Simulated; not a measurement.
# Quasiparticle gap of Si2WN4 (MoSi2N4-type monolayer), part 2 of 3

Aim: the quasiparticle gap of Si2WN4 (MoSi2N4-type monolayer), starting from PBE.

PBE, then G0W0 on it, plane waves, PAW. Known limits of the many-body steps: not at the basis limit; coarse mesh for a sheet; no spin-orbit coupling.

So far: The structure; Relaxing the structure.

### 3. Bands along the symmetry lines

Level of this step: DFT, PBE, plane waves, PAW; PAW set soft_1.

Levels along a band path, at the cheap level, show where the edges lie and whether the meshes to come will hold them.

The cell differs from the one that the last finished run ended in (c 41.200 → 37.200 Å).

input.yaml

```yaml
crystal:
  lattice:
    - [2.9139583244, 0.0, 0.0]
    - [-1.4569791622, 2.5235619345, 0.0]
    - [0.0, 0.0, 37.2]
  atoms:
    - { symbol: W, position: [0.0, 0.0, 0.5] }
    - { symbol: "N", position: [0.3333333333, 0.6666666667, 0.5337160717] }
    - { symbol: "N", position: [0.3333333333, 0.6666666667, 0.4662839283] }
    - { symbol: Si, position: [0.3333333333, 0.6666666667, 0.5806952339] }
    - { symbol: Si, position: [0.3333333333, 0.6666666667, 0.4193047661] }
    - { symbol: "N", position: [0.6666666667, 0.3333333333, 0.5942480184] }
    - { symbol: "N", position: [0.6666666667, 0.3333333333, 0.4057519816] }
  periodic: [true, true, false]
kpoints:
  mp_grid: { grid: [9, 9, 1] }
  band_path:
    path:
      - [0, 0, 0]
      - [0.5, 0, 0]
      - [0.3333333333333, 0.3333333333333, 0]
      - [0, 0, 0]
    npoints: 10
hamiltonian:
  xc: pbe
  pseudopotentials: { kind: paw, paw: { folder: soft_1 } }
scf:
  occupations: { method: fermi_dirac, width: 0.02 }
  n_extra_bands: 6
output:
  eigenvalues: true
  forces: true
  stress: true
  write_density: true
  write_potential: true
  elf: true
  volumetric_format: npy
```

Command:

```console
> dft run input.yaml --threads 3 --pin off --max-ram 92160MiB --backend cuda --events-out ev --progress --plain --runs-dir out --devices 1 --max-vram 13GiB
```

Numbers of over 12 decimals in the logs are rounded to 6 here.

What it wrote:

```text
[...]
GPUs: using 1 of 1 available (devices: 1).
[...]
GPU FFT provider: cuFFT
GPU libraries: cuBLAS 13.8.2, cuFFT 12.4.0, cuSOLVER 12.3.4
Crystal: 7 atoms, lattice volume = 273.552 Å³
Basis set: ecut = 420 eV, 5309 PW (Γ), exchange–correlation on 40×40×500 points (8 copies of the dense FFT grid, shifted against one another)
Bands: 27, of which v1, the nominal top of the filled ones, is band 21 counted from 1 (20 counted from 0)
Symmetry: 12 space group operations
[...]
k-points: 12 of 81 (time reversal used)
[...]
GPU buffer pool allocated for 100000 grid points (all kernels)
[...]
SCF iter   1: F=—  HF=-13207.504449 eV  |F-HF|=—  |Δ(HF+E_count)|=         —  Δρ=9.32e-2  dr2=2.64e1  ethr=3.10e-3  ⟨swp⟩=15.2  Hψ=2991  notcnv=0
[...]
SCF iter  10: F=-13200.050661 eV  HF=-13200.050661 eV  |F-HF|=3.17e-9  |Δ(HF+E_count)|=   2.15e-7  Δρ=1.84e-6  dr2=5.28e-9  ethr=2.38e-10  ⟨swp⟩=29.8  Hψ=5017  notcnv=0
SCF 1 converged in 10 iterations: F = -13200.050661 eV  dr2 = 5.28e-9
[...]
NSCF: frozen V_eff on 31 k-points, pencils in batches of 32, up to order 120
WARN: The output density's exchange-correlation potential varies sharply where the density is thin. Do not read a vacuum level from v_tot or v_xc, or from such a field of the output density. On a cell that repeats whose density bears no net charge and no dipole along the vacuum's axis use v_es (v_loc + v_h of the components); under efield.dipole_correction with no amplitude use v_es + v_field, which holds any externa [...]
SCF converged after 10 iterations
Free energy (F): -13200.050661 eV
[...]
Internal energy: -13200.050661 eV  (E = F + TS)
E sigma→0 (E₀):  -13200.050661 eV
Fermi energy:    -4.095876 eV
[...]
--- Forces (eV/Å), atoms counted from 1 ---
  atom   1  W      0.00000000     0.00000000     0.00000000
  atom   2  N     -0.00000000    -0.00000000    -0.00097916
  atom   3  N     -0.00000000    -0.00000000     0.00097916
  atom   4  Si    -0.00000000    -0.00000000    -0.00134499
  atom   5  Si    -0.00000000    -0.00000000     0.00134499
  atom   6  N     -0.00000000     0.00000000     0.00268178
  atom   7  N     -0.00000000     0.00000000    -0.00268178
  max |Σ_I F_I| component: 4.95e-16 eV/Å
--- 2D stress c σ (N/m, compression-positive) ---
        0.022687      -0.000000       0.000000
        0.000000       0.022687       0.000000
        0.000000       0.000000       0.000000
  P = ½ c Tr σ = 0.0227 N/m
--- Band table (eV; the first three rows and the last of 12) ---
  k-point 0: bands = [... 17 lower, -7.8826, -7.8826, -7.7439, -5.1134, -2.2234, -2.2234, -1.5604, -1.5468, ... 2 higher]
  k-point 1: bands = [... 17 lower, -8.1521, -8.1180, -7.5678, -5.3796, -2.4401, -2.2165, -1.7345, -1.2029 (-1.2029°), ... 2 higher]
  k-point 2: bands = [... 17 lower, -8.6335, -8.5108, -7.6583, -6.1475, -2.2532, -2.1161, -1.5333, -0.4653, ... 2 higher]
  k-point 11: bands = [... 17 lower, -8.5114, -7.9058, -7.6158, -5.4169, -3.0645, -0.4997, -0.0416, 0.2027, ... 2 higher]
  ° read free of the cell's end (the report's vacuum.weakly_bound_levels)
```

The job ended after 7.8 s (1 × NVIDIA H100 80GB HBM3 (shared by 6 runs) with 3 threads of AMD EPYC 7R13 (Zen 3), shared host; peak memory 0.99 GiB; 4.8 s of CPU time).

In the SCF lines HF is the Harris–Foulkes energy and dr2 the Hartree energy of the density residual, in eV; the loop may stop once dr2 is under the threshold and the program's other checks hold. Hψ counts applications of the Hamiltonian.

Numbers from this step:

- filled bands: 21
- gap: 2.049 eV
- valence top at: Γ
- conduction bottom at: K
- least direct gap: 2.352 eV
- cell height: 37.2 Å
- thickness between outer atoms: 7.012 Å
- ionisation potential (top face): 5.113 eV
- electron affinity (top face): 3.065 eV

The gap is indirect, with the least direct gap 0.30 eV higher.

The electronic bands at the labelled points (eV, zero at the top of the highest nominally filled band):

```
  point  band 18  band 19  band 20  band 21  band 22  band 23  band 24  band 25
      Γ    -2.77    -2.77    -2.63     0.00     2.89     2.89     3.55     3.57
halfway    -3.52    -3.23    -2.54    -1.20     2.93     3.06     3.56     4.63
      M    -3.04    -2.32    -2.20    -1.26     2.21     2.71     4.02     4.06
halfway    -3.57    -2.73    -2.35    -0.81     2.96     3.58     3.95     4.57
      K    -3.40    -2.79    -2.50    -0.30     2.05     4.61     5.07     5.32
halfway    -3.18    -2.97    -2.60    -1.35     2.91     3.45     3.90     4.94
      Γ    -2.77    -2.77    -2.63     0.00     2.89     2.89     3.55     3.57
```

Valence density in the ca plane at fractional y = 0.667, with atoms of N and Si within 0.2 Å of it. It is the smooth field of the valence electrons, not physical close to the nuclei.

Values in e/Å³, 5 rows by 16 columns, each cell a mean:
```
0.0 0.0 0.0 0.0 0.2 0.6 0.2 0.2 0.8 0.6 0.2 0.3 0.5 0.1 0.0 0.0
0.0 0.0 0.0 0.0 0.1 0.5 0.3 0.4 0.6 0.6 0.4 0.3 0.5 0.1 0.0 0.0
0.0 0.0 0.0 0.0 0.1 0.3 0.5 2.3 0.8 1.2 2.0 0.4 0.3 0.1 0.0 0.0
0.0 0.0 0.0 0.0 0.1 0.2 0.6 2.9 1.0 1.5 2.5 0.4 0.2 0.0 0.0 0.0
0.0 0.0 0.0 0.0 0.1 0.5 0.3 0.8 0.6 0.7 0.7 0.3 0.4 0.1 0.0 0.0
```
Columns run along c (16.0 Å, from fractional 0.27 to 0.70 of the cell), rows up along a (2.9 Å). Atoms in or near the plane, at fractional coordinates: N at (0.53, 0.33), N at (0.47, 0.33), Si at (0.58, 0.33), Si at (0.42, 0.33).

Electrostatic potential energy in the ca plane at fractional y = 0.667, with atoms of N and Si within 0.2 Å of it. With pseudopotentials it is smooth inside the atoms' cores, unlike the true potential.

Ten even steps from '0' (-44 eV) to '9' (0 eV), each cell a mean:
```
99999999999999999999987888998742368999887889
99999999999999999999988888998742368999888889
99999999999999999999876568888765578888756789
99999999999999999999851126743677763367311479
99999999999999999998722413400278830025043168
99999999999999999998722513300278830024053168
99999999999999999999841015632577762266200379
99999999999999999999875568888765678888655789
```
Columns run along c (16.0 Å, from fractional 0.20 to 0.63 of the cell; values clipped at the 3rd and 97th percentile), rows up along a (2.9 Å). Atoms in or near the plane, at fractional coordinates: N at (0.53, 0.33), N at (0.47, 0.33), Si at (0.58, 0.33), Si at (0.42, 0.33).

### 4. One-shot GW

G0W0 replaces the xc potential by the self-energy, built once from these orbitals. Only a window of levels is corrected, while the sums run over the empty bands that the input names. This step takes PAW set soft_1 files.

This step: G0W0 on PBE, plane waves, PAW; PAW set soft_1.

input.yaml, the sections that differ from step 3:

```yaml
kpoints:
  mp_grid: { grid: [9, 9, 1] }
scf:
  occupations: { method: fixed }
  convergence: { dr2_threshold: 1.0e-10 }
gw:
  n_empty_bands: 403
  ecut_chi: 75.0
  qp_bands: [v2, c2]
  qp_kpoints: band_edges
  screening: { model: contour_deformation }
# crystal, hamiltonian: as in step 3
# output: removed
```

What it wrote:

```text
GPUs: using 1 of 1 available (devices: 1).
[...]
GPU FFT provider: cuFFT
GPU libraries: cuBLAS 13.8.2, cuFFT 12.4.0, cuSOLVER 12.3.4
Crystal: 7 atoms, lattice volume = 273.552 Å³
Basis set: ecut = 420 eV, 5309 PW (Γ)
Bands: 28, of which v1, the nominal top of the filled ones, is band 21 counted from 1 (20 counted from 0)
Symmetry: 12 space group operations
[...]
k-points: 12 of 81 (time reversal used)
[...]
GPU buffer pool allocated for 100000 grid points (all kernels)
[...]
SCF iter   1: F=—  HF=-13207.503823 eV  |F-HF|=—  |Δ(HF+E_count)|=         —  Δρ=9.33e-2  dr2=2.64e1  ethr=3.10e-3  ⟨swp⟩=8.0  Hψ=2277  notcnv=0  defer=57
[...]
SCF iter  13: F=-13200.050639 eV  HF=-13200.050639 eV  |F-HF|=9.46e-11  |Δ(HF+E_count)|=  2.31e-10  Δρ=1.19e-7  dr2=3.62e-11  ethr=1.00e-12  ⟨swp⟩=23.4  Hψ=2523  notcnv=0
SCF 1 converged in 13 iterations: F = -13200.050639 eV  dr2 = 3.62e-11
[...]
the band table was solved once the SCF had ended and its energy, with any forces and stress, was formed, with the checks that follow a solve (2461 applications of the Hamiltonian). They found nothing against the state; the energy, forces and stress were not computed again (output.eigenvalues in the input reference)
[...]
NSCF: frozen V_eff on 12 k-points
G₀W₀ screening: q 1/12
[... further progress lines ...]
[...]
SCF converged after 13 iterations
Free energy (F): -13200.050639 eV
[...]
Internal energy: -13200.050639 eV  (E = F + TS)
E sigma→0 (E₀):  -13200.050639 eV
Fermi energy:    -5.113509 eV
[...]
--- Band table (eV; the first three rows and the last of 12) ---
  k-point 0: bands = [... 17 lower, -7.8827, -7.8827, -7.7439, -5.1135, -2.2234, -2.2234, -1.5601 (-1.5601°), -1.5469 (-1.5469°), ... 3 higher]
  k-point 1: bands = [... 17 lower, -8.1521, -8.1181, -7.5679, -5.3798, -2.4401, -2.2166, -1.7345, -1.2030 (-1.2030°), ... 3 higher]
  k-point 2: bands = [... 17 lower, -8.6336, -8.5108, -7.6584, -6.1476, -2.2533, -2.1162, -1.5333, -0.4653 (-0.4653°), ... 3 higher]
  k-point 11: bands = [... 17 lower, -8.5115, -7.9058, -7.6157, -5.4170, -3.0646, -0.4998, -0.0415, 0.2028, ... 3 higher]
  ° read free of the cell's end (the report's vacuum.weakly_bound_levels)
--- G₀W₀: contour deformation, 6 samples at zero and on the imaginary axis and 2 off it, 81 q-points, 403 empty bands' worth ---
  eigenvalues of the whole cell's RPA ε∞ on this k-mesh (on a slab, of 1 + 4πα/V) = 1.2057, 2.9553, 2.9553; static W/v taken at q = 0 is 0.518167
  gw.qp_kpoints: band_edges: 7 of 12 stored k-points solved, in 1 pass; an edge of the gap read off the rows below is read off those points alone
    valence top: of the k-points left out ik 5 came nearest to being solved in a further pass, in band 21 (counted from 1, as in the quasiparticle table): it holds the edge there only if its correction is more favourable than any solved in that band by at least 0.777 eV; those differ by 0.225 eV
    conduction bottom: of the k-points left out ik 5 came nearest to being solved in a further pass, in band 22 (counted from 1, as in the quasiparticle table): it holds the edge there only if its correction is more favourable than any solved in that band by at least 0.666 eV; those differ by 0.193 eV
    ik  band        ε_KS         Σx   Σc(E_QP)       V_xc       Z   E_QP_lin       E_QP  E_QP is
     0    20     -7.7439   -21.1156     3.4303   -17.1828  0.7651    -8.2510    -8.2464  root
     0    21     -5.1135   -20.5245     1.0105   -19.3997  0.7746    -5.2279    -5.2277  root
     0    22     -2.2234   -15.1897    -3.7248   -19.8887  0.7676    -1.2316    -1.2492  root
     0    23     -2.2234   -15.1897    -3.7248   -19.8887  0.7676    -1.2316    -1.2492  root
     1    20     -7.5679   -21.6482     3.4142   -17.8404  0.7649    -7.9641    -7.9615  root
     1    21     -5.3798   -20.6889     1.2395   -19.3006  0.7719    -5.5288    -5.5285  root
     1    22     -2.4401   -13.9830    -3.7172   -18.6314  0.7785    -1.4942    -1.5091  root
     1    23     -2.2166   -15.3117    -3.7684   -20.0420  0.7680    -1.2376    -1.2548  root
     2    20     -7.6584   -21.4296     3.4526   -17.5028  0.7629    -8.1365    -8.1326  root
     2    21     -6.1476   -20.2922     1.5014   -18.5605  0.7668    -6.3787    -6.3779  root
     2    22     -2.2533   -14.2265    -3.7977   -18.9380  0.7762    -1.3243    -1.3395  root
     2    23     -2.1162   -15.6430    -3.9543   -20.5282  0.7684    -1.1690    -1.1854  root
     3    20     -7.5471   -21.3467     3.4750   -17.3251  0.7627    -8.0990    -8.0936  root
     3    21     -6.5163   -20.0014     1.7066   -17.9913  0.7664    -6.8214    -6.8198  root
     3    22     -2.0802    -9.1436    -4.2355   -14.2888  0.7986    -1.1566    -1.1706  root
     3    23     -2.0494   -12.3532    -4.0983   -17.3561  0.7822    -1.1296    -1.1449  root
     4    20     -7.3480   -21.4840     3.5194   -17.3939  0.7633    -7.9246    -7.9188  root
     4    21     -6.3987   -19.9577     1.7258   -17.9189  0.7709    -6.7133    -6.7117  root
     4    22     -2.7933    -8.3048    -4.1000   -13.2393  0.8058    -1.9481    -1.9589  root
     4    23     -2.3179    -8.2680    -4.1941   -13.3759  0.8026    -1.3906    -1.4042  root
    10    20     -7.6691   -21.5159     3.6018   -17.2790  0.7598    -8.3117    -8.3041  root
    10    21     -5.8384   -20.6820     1.3797   -19.1515  0.7715    -5.9894    -5.9891  root
    10    22     -2.4526   -16.9340    -3.5916   -21.3647  0.7689    -1.6012    -1.6135  root
    10    23     -0.8020    -9.6735    -4.5845   -15.2224  0.7819     0.1831     0.1624  root
    11    20     -7.6157   -21.1361     3.3528   -17.1059  0.7623    -8.3019    -8.2931  root
    11    21     -5.4170   -20.6476     1.0393   -19.5197  0.7751    -5.5056    -5.5055  root
    11    22     -3.0646   -16.7696    -3.2267   -20.7772  0.7754    -2.2749    -2.2837  root
    11    23     -0.4998   -15.2362    -4.8916   -21.0489  0.7517     0.4466     0.4213  root
```

Wall time 44 s (1 × NVIDIA H100 80GB HBM3 (shared by 6 runs) with 3 threads); peak memory 1.9 GiB; 76 s of CPU time.

Numbers from this step:

- bands summed: 424
- plane waves in the screening matrix: 389
- q-points in the mesh: 81
- G0W0 gap on the mesh: 2.944 eV
- k of the valence top: 0, 0, 0
- k of the conduction bottom: 0.3333, 0.3333, 0
- starting gap on the mesh: 2.049 eV
- Z at the valence top: 0.7746
- Z at the conduction bottom: 0.7754
- least direct G0W0 gap on the computed points: 3.222 eV

The gap on the mesh goes from 2.05 eV to 2.94 eV, a correction of +0.90 eV. Between the two edge states, bare exchange in place of the xc potential would open the gap by 5.13 eV, and correlation takes back 4.24 eV.

Limits: finite bands, cutoff and mesh; coarse mesh for a sheet; no spin-orbit coupling. v1 is the top filled band, c1 the lowest empty one. The levels before and after the correction (eV, zero at the valence-band top of each column):

```csv
,conduction bottom,valence top
Kohn-Sham,2.05,0.00
G0W0,2.94,0.00
```

|  | level | occupation | energy (eV) |
| --- | --- | --- | --- |
| Kohn-Sham | Γ v2 | 2 | -2.630 |
| Kohn-Sham | Γ v1 | 2 | 0.000 |
| Kohn-Sham | Γ c1-c2 | 0 | 2.890 |
| Kohn-Sham | (0.333 0.333 0) v2 | 2 | -2.502 |
| Kohn-Sham | (0.333 0.333 0) v1 | 2 | -0.303 |
| Kohn-Sham | (0.333 0.333 0) c1 | 0 | 2.049 |
| Kohn-Sham | (0.333 0.333 0) c2 | 0 | 4.614 |
| G0W0 | Γ v2 | 2 | -3.019 |
| G0W0 | Γ v1 | 2 | 0.000 |
| G0W0 | Γ c1-c2 | 0 | 3.978 |
| G0W0 | (0.333 0.333 0) v2 | 2 | -3.065 |
| G0W0 | (0.333 0.333 0) v1 | 2 | -0.278 |
| G0W0 | (0.333 0.333 0) c1 | 0 | 2.944 |
| G0W0 | (0.333 0.333 0) c2 | 0 | 5.649 |

(Part 2 of 3 ends here.)

[Paths, hosts, dates, memory and timing lines, banners, echoed tables and standing remarks are left out of the program output.]

[Logs are printed without paths, hosts, clocks, repeated set-up lines and the standing remarks that a program may print on its own settings, such as how far it seeks lower states.]

[Runs of the session that timed out or met a known fault of the program may be left out.]

[Cells called generated may have been cut or substituted from an entry of the Crystallography Open Database or the Materials Project.]

[Hosts, paths, dates, database ids (printed as entryN), source tags and the programs' standing remarks are cut or masked in the printed files.]
